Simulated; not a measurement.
# ZrSe2 (1T monolayer): band gap by G0W0 on HSE06, part 2 of 2

Aim: the quasiparticle gap of ZrSe2 (1T monolayer), starting from HSE06.

HSE06, then G0W0 on it, plane waves, PAW. Known limits of the many-body steps: finite bands, screening cutoff and k mesh; no spin-orbit coupling in G0W0.

So far. Step 2 (HSE06 levels on the mesh and at listed points): Over mesh and listed points the gap is 1.063 eV, from k = Γ to k = (0.500, 0.000, 0.000). The least direct gap found is 1.855 eV, at k = Γ.

In doubt: masses and optical values from hybrid runs of this build are listed as unsure (step 3), which bears on the screening that GW takes from such a start.

## (3) One-shot GW

G0W0 replaces the xc potential by a self-energy built once from the orbitals of the start. Levels are corrected in the window of bands that the input names, at points of the mesh.

This step: G0W0 on HSE06, plane waves, PAW; PAW set soft_1.

input.yaml reads:

```yaml
crystal:
  lattice:
    - [3.7636577086, 0.0, 0.0]
    - [-1.8818288543, 3.2594231868, 0.0]
    - [0.0, 0.0, 29.6]
  atoms:
    - { symbol: Zr, position: [0.0, 0.0, 0.5] }
    - { symbol: Se, position: [0.3333333333, 0.6666666667, 0.5536515702] }
    - { symbol: Se, position: [0.6666666667, 0.3333333333, 0.4463484298] }
  periodic: [true, true, false]
kpoints:
  mp_grid: { grid: [6, 6, 1] }
hamiltonian:
  xc: hse06
  pseudopotentials: { kind: paw, paw: { folder: soft_1 } }
scf:
  occupations: { method: fixed }
gw:
  n_empty_bands: 248
  ecut_chi: 45
  qp_bands: [v2, c2]
  qp_kpoints: band_edges
  screening: { model: contour_deformation }
```

Command:

```console
> dft run input.yaml --threads 8 --pin off --max-ram 17510MiB --backend cpu --events-out ev --progress --plain --runs-dir out
```

Numbers of over 12 decimals in the logs are rounded to 6 here.

The log of the run:

```text
[...]
Crystal: 3 atoms, lattice volume = 363.114 Å³
Basis set: ecut = 420 eV, 7131 PW (Γ)
Bands: 27, of which v1, the nominal top of the filled ones, is band 22 counted from 1 (21 counted from 0)
Symmetry: 12 space group operations
[...]
k-points: 7 of 36
[...]
SCF iter   7: F=-15126.081346 eV  HF=-15126.081349 eV  |F-HF|=3.44e-6  |Δ(HF+E_count)|=   1.84e-5  Δρ=3.58e-5  dr2=5.56e-6  ethr=1.63e-7  ⟨swp⟩=4.0  Hψ=558  notcnv=0
SCF 1 stopped early in 7 iterations: F = -15126.081346 eV  dr2 = 5.56e-6
[...]
Frozen-core exchange: fock
SCF iter   1: F=—  HF=-15131.742626 eV  |F-HF|=—  |Δ(HF+E_count)|=         —  Δρ=4.33e-3  dr2=2.37e-1  ethr=1.26e-7  ⟨swp⟩=11.6  Hψ=1137  notcnv=0
[...]
SCF iter   7: F=-15131.694658 eV  HF=-15131.694659 eV  |F-HF|=1.75e-7  |Δ(HF+E_count)|=   3.44e-6  Δρ=4.61e-6  dr2=4.35e-6  ethr=3.79e-8  ⟨swp⟩=3.7  Hψ=475  notcnv=0
SCF 2 stopped early in 7 iterations: F = -15131.694658 eV  dr2 = 4.35e-6
hybrid outer 1: dexx = +1.596e-2 eV, tail = 1.23e-4 eV
[...]
Frozen-core exchange: fock
SCF iter   1: F=—  HF=-15131.694959 eV  |F-HF|=—  |Δ(HF+E_count)|=         —  Δρ=2.33e-5  dr2=1.17e-6  ethr=1.40e-6  ⟨swp⟩=2.4  Hψ=423  notcnv=0
[...]
SCF iter   4: F=-15131.694962 eV  HF=-15131.694962 eV  |F-HF|=9.68e-9  |Δ(HF+E_count)|=   7.74e-7  Δρ=2.34e-6  dr2=1.31e-8  ethr=8.35e-11  ⟨swp⟩=5.3  Hψ=744  notcnv=0  defer=1
SCF 3 converged in 4 iterations: F = -15131.694962 eV  dr2 = 1.31e-8
[...]
NSCF: frozen V_eff on 7 k-points
Exchange-term sweep: 0 of 7 (spin, k) points
Exchange-term sweep: 1 of 7 (spin, k) points
Exchange-term sweep: 2 of 7 (spin, k) points
Exchange-term sweep: 3 of 7 (spin, k) points
Exchange-term sweep: 4 of 7 (spin, k) points
Exchange-term sweep: 5 of 7 (spin, k) points
Exchange-term sweep: 6 of 7 (spin, k) points
Exchange-term sweep: 7 of 7 (spin, k) points
G₀W₀ screening: q 1/7
[... further progress lines ...]
[...]
Free energy (F): -15131.694962 eV
Frozen-core exchange: fock
[...]
Internal energy: -15131.694962 eV  (E = F + TS)
E sigma→0 (E₀):  -15131.694962 eV
Fermi energy:    -6.088109 eV
[...]
--- Band table (eV; the first three rows and the last of 7) ---
  k-point 0: bands = [... 18 lower, -8.9050, -7.3972, -6.0881, -6.0881, -4.2327, -4.2327]
  k-point 1: bands = [... 18 lower, -8.7888, -7.8349, -6.9449, -6.7849, -4.3083, -3.4261]
  k-point 2: bands = [... 18 lower, -9.1367, -8.7583, -7.4417, -7.2890, -4.8122, -2.7206]
  k-point 6: bands = [... 18 lower, -9.9730, -8.5187, -8.5187, -8.4013, -3.3368, -2.7660]
  the weakly bound empty levels are not read free of the cell's end (exact_exchange)
  guard bands above this table: 3 of the run's 27 bands. The solve was not asked for them (output.publish_guard_bands: true or output.eigenvalues: true publishes all)
--- G₀W₀: contour deformation, 7 samples at zero and on the imaginary axis and 2 off it, 36 q-points, 248 empty bands' worth ---
  eigenvalues of the whole cell's RPA ε∞ on this k-mesh (on a slab, of 1 + 4πα/V) = 1.1640, 3.3567, 3.3567; static W/v taken at q = 0 is 0.505235
  gw.qp_kpoints: band_edges: 6 of 7 stored k-points solved, in 1 pass; an edge of the gap read off the rows below is read off those points alone
    valence top: of the k-points left out ik 6 came nearest to being solved in a further pass, in band 22 (counted from 1, as in the quasiparticle table): it holds the edge there only if its correction is more favourable than any solved in that band by at least 2.313 eV; those differ by 0.080 eV
    conduction bottom: of the k-points left out ik 6 came nearest to being solved in a further pass, in band 23 (counted from 1, as in the quasiparticle table): it holds the edge there only if its correction is more favourable than any solved in that band by at least 1.678 eV; those differ by 0.056 eV
    ik  band        ε_KS         Σx   Σc(E_QP)       V_xc       Z   E_QP_lin       E_QP  E_QP is
     0    21     -6.0881   -17.5152     1.5215   -16.0998  0.7553    -5.9823    -5.9820  root
     0    22     -6.0881   -17.5152     1.5215   -16.0998  0.7553    -5.9823    -5.9820  root
     0    23     -4.2327   -10.1149    -4.2935   -15.0241  0.7373    -3.6025    -3.6170  root
     0    24     -4.2327   -10.1149    -4.2935   -15.0241  0.7373    -3.6025    -3.6170  root
     1    21     -6.9449   -16.8831     1.8697   -15.0242  0.7441    -6.9341    -6.9341  root
     1    22     -6.7849   -16.9629     1.4068   -15.6235  0.7476    -6.7177    -6.7175  root
     1    23     -4.3083    -9.8537    -4.0762   -14.5181  0.7397    -3.7068    -3.7199  root
     1    24     -3.4261   -10.5573    -4.3858   -15.5465  0.7244    -2.8067    -2.8227  root
     2    21     -7.4417   -17.1193     1.9967   -15.1526  0.7348    -7.4116    -7.4116  root
     2    22     -7.2890   -17.2181     1.7647   -15.5004  0.7430    -7.2421    -7.2420  root
     2    23     -4.8122    -9.5192    -3.7905   -13.8737  0.7460    -4.2370    -4.2482  root
     2    24     -2.7206   -10.4879    -4.9800   -16.0574  0.7095    -2.1152    -2.1312  root
     3    21     -7.8396   -17.0148     2.1259   -14.8856  0.7303    -7.8429    -7.8429  root
     3    22     -7.3069   -17.4524     1.9367   -15.5617  0.7442    -7.2610    -7.2609  root
     3    23     -5.0253    -9.6387    -3.6492   -13.8583  0.7476    -4.4438    -4.4550  root
     3    24     -2.4973   -10.7279    -5.2642   -16.6050  0.7077    -1.8658    -1.8844  root
     4    21     -7.9936   -16.8655     1.7592   -15.1744  0.7255    -7.9257    -7.9254  root
     4    22     -7.0642   -17.2763     1.9304   -15.3857  0.7410    -7.0245    -7.0244  root
     4    23     -3.9008    -9.7092    -4.3916   -14.6604  0.7297    -3.3285    -3.3413  root
     4    24     -3.5624   -10.0097    -3.9520   -14.5355  0.7333    -2.9743    -2.9886  root
     5    21     -8.4074   -17.0783     2.0956   -15.0323  0.7173    -8.3578    -8.3578  root
     5    22     -7.8018   -17.1933     2.1093   -15.1096  0.7296    -7.7762    -7.7762  root
     5    23     -4.0923    -9.9082    -3.9721   -14.4505  0.7368    -3.5087    -3.5221  root
     5    24     -2.8383   -10.1192    -4.7115   -15.4026  0.7146    -2.2530    -2.2664  root
```

Run time: 3 min. Hardware: 8 threads of Arm Neoverse V1, shared host; peak memory 8.9 GiB.

Numbers from this step:

| Quantity | Value |
| --- | --- |
| bands summed | 270 |
| plane waves in the screening matrix | 237 |
| q-points in the mesh | 36 |
| G0W0 gap over the corrected points | 1.527 eV |
| k of the valence top | 0, 0, 0 |
| k of the conduction bottom | 0, -0.5, 0 |
| starting gap on the mesh | 1.063 eV |
| Z at the valence top | 0.7553 |
| Z at the conduction bottom | 0.7476 |
| least direct G0W0 gap over the corrected points | 2.365 eV |

Over 6 of 7 irreducible mesh points the G0W0 gap is 1.527 eV, from k = Γ to k = (0.000, -0.500, 0.000). The HSE06 gap of this run on the mesh is 1.063 eV. The two states that bound the G0W0 gap lie that far apart at the start, so the correction of the gap is 1.527 − 1.063 = +0.464 eV.

Labels follow the order of the start: v1 is the top filled band, c1 the lowest empty one; levels that stay degenerate share a row, the window can cut a multiplet, doubted levels are not marked in this list, bands outside the window were not corrected, and the list may be a part of the corrected levels. The levels before and after the correction (eV, zero at the valence-band top of each column):

```tsv
	conduction bottom	valence top
HSE06	1.06	0.00
G0W0	1.53	0.00
```

```tsv
	level	occupation	energy (eV)
HSE06	Γ v2-v1	2	0.000
HSE06	Γ c1-c2	0	1.855
HSE06	(0 -0.5 0) v2	2	-1.751
HSE06	(0 -0.5 0) v1	2	-1.219
HSE06	(0 -0.5 0) c1	0	1.063
HSE06	(0 -0.5 0) c2	0	3.591
G0W0	Γ v2-v1	2	0.000
G0W0	Γ c1-c2	0	2.365
G0W0	(0 -0.5 0) v2	2	-1.861
G0W0	(0 -0.5 0) v1	2	-1.279
G0W0	(0 -0.5 0) c1	0	1.527
G0W0	(0 -0.5 0) c2	0	4.098
```

The parts of the quasiparticle energy for the two states that bound the G0W0 gap, in eV on the run's own scale (QP = start + Σx + Σc − Vxc, with Σc at the quasiparticle energy):

```tsv
edge	k	band	start	Σx	Σc	Vxc	Z	QP
valence top	Γ	21	−6.088	−17.515	1.522	−16.100	0.755	−5.982
conduction bottom	(0.000, -0.500, 0.000)	23	−5.025	−9.639	−3.649	−13.858	0.748	−4.455
```

For a hybrid start, Vxc holds its share of exact exchange.

## (4) The runs together

Each gap is the least one over the points named; times are wall times on shared hosts, not benchmarks. A G0W0 time includes the run's own self-consistent start. Runs with listed points see these and the mesh alone, so an edge that moves elsewhere is missed. Symmetry makes (0.500, 0.000, 0.000) and (0.000, -0.500, 0.000) one point.

```tsv
level	mesh	files, cutoff	bands summed, screening	points	gap (eV)	valence top	conduction bottom	least direct gap (eV)	time
HSE06	6×6×1	soft_1 PAW, 420 eV	-	mesh and listed points	1.063	Γ	(0.500, 0.000, 0.000)	1.855	40 s
G0W0@HSE06	6×6×1	soft_1 PAW, 420 eV	270, 45 eV	6 of 7 irreducible mesh points	1.527	Γ	(0.000, -0.500, 0.000)	2.365	3 min
```

## (5) Results

```
HSE06 gap over mesh and listed points              : 1.063 eV, from k = Γ to k = (0.500, 0.000, 0.000)
G0W0@HSE06 gap over 6 of 7 irreducible mesh points : 1.527 eV, from k = Γ to k = (0.000, -0.500, 0.000)
GW settings                                        : 6×6×1 mesh, 248 empty bands, screening to 45 eV, PAW set soft_1 files
known limits                                       : finite bands, screening cutoff and k mesh; no spin-orbit coupling in G0W0
```

In words: Over 6 of 7 irreducible mesh points the G0W0 gap is 1.527 eV, from k = Γ to k = (0.000, -0.500, 0.000). The HSE06 gap of this run on the mesh is 1.063 eV. The two states that bound the G0W0 gap lie that far apart at the start, so the correction of the gap is 1.527 − 1.063 = +0.464 eV. The valence state moves by −5.982 − (−6.088) = +0.106 eV and the conduction state by −4.455 − (−5.025) = +0.570 eV, on the run's own scale; how far single levels stand from their limit in bands is not shown. Both edges that HSE06 shows over mesh and listed points lie at k points where levels were corrected. Levels at other points were not corrected, so a lower G0W0 gap elsewhere in the zone is not ruled out. No second run with other bands and screening cutoff is shown, so the distance to the basis limit is not known. On another start, G0W0@PBE runs of this series (6×6×1 mesh, soft_1 PAW; not shown as steps) give 1.112 eV with 238 bands and 41 eV and 1.203 eV with 557 bands and 75 eV. G0W0 on other starts in this series, not shown as steps and not all at these settings: 1.112 eV on PBE (6×6×1, soft_1 PAW, 238 bands, 41 eV). Two runs of this series at another level, not shown as steps, test spin-orbit coupling. PBE+SOC against PBE: 0.245 − 0.400 = −0.155 eV, with the same mesh, set of files (read in its fully relativistic form for the spin-orbit run) and cutoff, and both edges at the same k points. The spin-orbit run sees mesh and listed points alone, so its gap is an upper bound: the coupling can move an edge off these points, and the change over the zone, its sign included where it is small, is not known. What spin-orbit coupling does to the G0W0 levels was not computed, so no sum with the G0W0 gap is formed. The G0W0 runs are scalar-relativistic. No pair of G0W0 runs that differ in the mesh alone is shown (6×6×1 is a supercell whose nearest images lie 23 Å apart), so the error from the mesh is not known here. G0W0 is shown with one set of atomic data (soft_1 PAW), so the error from the files is not known here.

[Paths, hosts, dates, memory and timing lines, banners, echoed tables and standing remarks are left out of the program output.]

[Logs are printed without paths, hosts, clocks, repeated set-up lines and the standing remarks that a program may print on its own settings, such as how far it seeks lower states.]

[Runs of the session that timed out or met a known fault of the program may be left out.]

[Cells called generated may have been cut or substituted from an entry of the Crystallography Open Database or the Materials Project.]

[Hosts, paths, dates, database ids (printed as entryN), source tags and the programs' standing remarks are cut or masked in the printed files.]
